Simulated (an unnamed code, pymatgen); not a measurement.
# Powder indexing, worked

A single-phase powder gives the lines below with neutrons of λ = 1 Å. Its formula is Y3MnN.

Simulated with pymatgen: kinematic powder neutron diffraction, constant wavelength, bound coherent scattering lengths of natural elements, Lorentz factor 1/(sin² θ cos θ), nuclear scattering alone; no thermal factor. Listed are lines of intensity 1 or more between 0° and 60°.

| 2θ (°) | I |
| --- | --- |
| 12.127 | 100.0 |
| 17.183 | 1.0 |
| 21.084 | 10.7 |
| 24.393 | 48.8 |
| 27.325 | 81.9 |
| 34.767 | 50.0 |
| 36.950 | 58.2 |
| 41.016 | 9.2 |
| 42.928 | 22.8 |
| 44.774 | 33.1 |
| 49.988 | 13.2 |
| 51.638 | 52.0 |
| 54.830 | 5.6 |
| 56.380 | 43.3 |
| 57.902 | 43.3 |

Q: What are the crystal system, the lattice parameters and the possible space groups?

Take 1/d² = (2 sin θ/λ)² for each line. The values are whole multiples N of one number, 0.044632 Å⁻², so the metric is cubic with N = h² + k² + l².

```
2θ (°)  1/d² (Å⁻²)   N       hkl  a = d√N (Å)
12.127     0.04463   1       100       4.7335
17.183     0.08927   2       110       4.7333
21.084     0.13389   3       111       4.7335
24.393     0.17853   4       200       4.7334
27.325     0.22317   5       210       4.7334
34.767     0.35704   8       220       4.7335
36.950     0.40168   9  221, 300       4.7335
41.016     0.49095  11       311       4.7335
42.928     0.53558  12       222       4.7335
44.774     0.58022  13       320       4.7334
49.988     0.71410  16       400       4.7335
51.638     0.75874  17  410, 322       4.7334
54.830     0.84799  19       331       4.7335
56.380     0.89264  20       420       4.7335
57.902     0.93726  21       421       4.7335
```

Cell: a = 4.7335 Å; volume 106.1 Å³.

In the true structure no condition holds for general hkl: the lattice is primitive. The space group sets no further condition on zones or rows. Absences alone leave P23, Pm-3, P432, P-43m and Pm-3m; intensities must choose among them.

In the model, 1 formula unit of Y3MnN fills the cell, 21.2 Å³ a site, density 5.26 g/cm³.

The structure behind the pattern is Y₃MnN in Pm-3m (no. 221):

| site | atom | x | y | z |
| --- | --- | --- | --- | --- |
| 3c | Y | 1/2 | 0 | 1/2 |
| 1a | Mn | 0 | 0 | 0 |
| 1b | N | 1/2 | 1/2 | 1/2 |

A made-up structure: cell and coordinates come from a PBEsol relaxation of a made-up starting structure.

Measured cost of the runs behind these results (Y3MnN), all on 4 threads of Arm Neoverse V1, shared host:

| program | run | level | atoms | k-mesh | cutoff | wall time |
| --- | --- | --- | --- | --- | --- | --- |
| pymatgen | neutron powder pattern | – | – | – | – | 1.7 s |
| unnamed code | cell relaxation | PBEsol, spin-polarised | 5 | 6×6×6 | 420 eV | 14 s |

[Logs are printed without paths, hosts, clocks, repeated set-up lines and the standing remarks that a program may print on its own settings, such as how far it seeks lower states.]

[A formula made up here can match a known compound.]
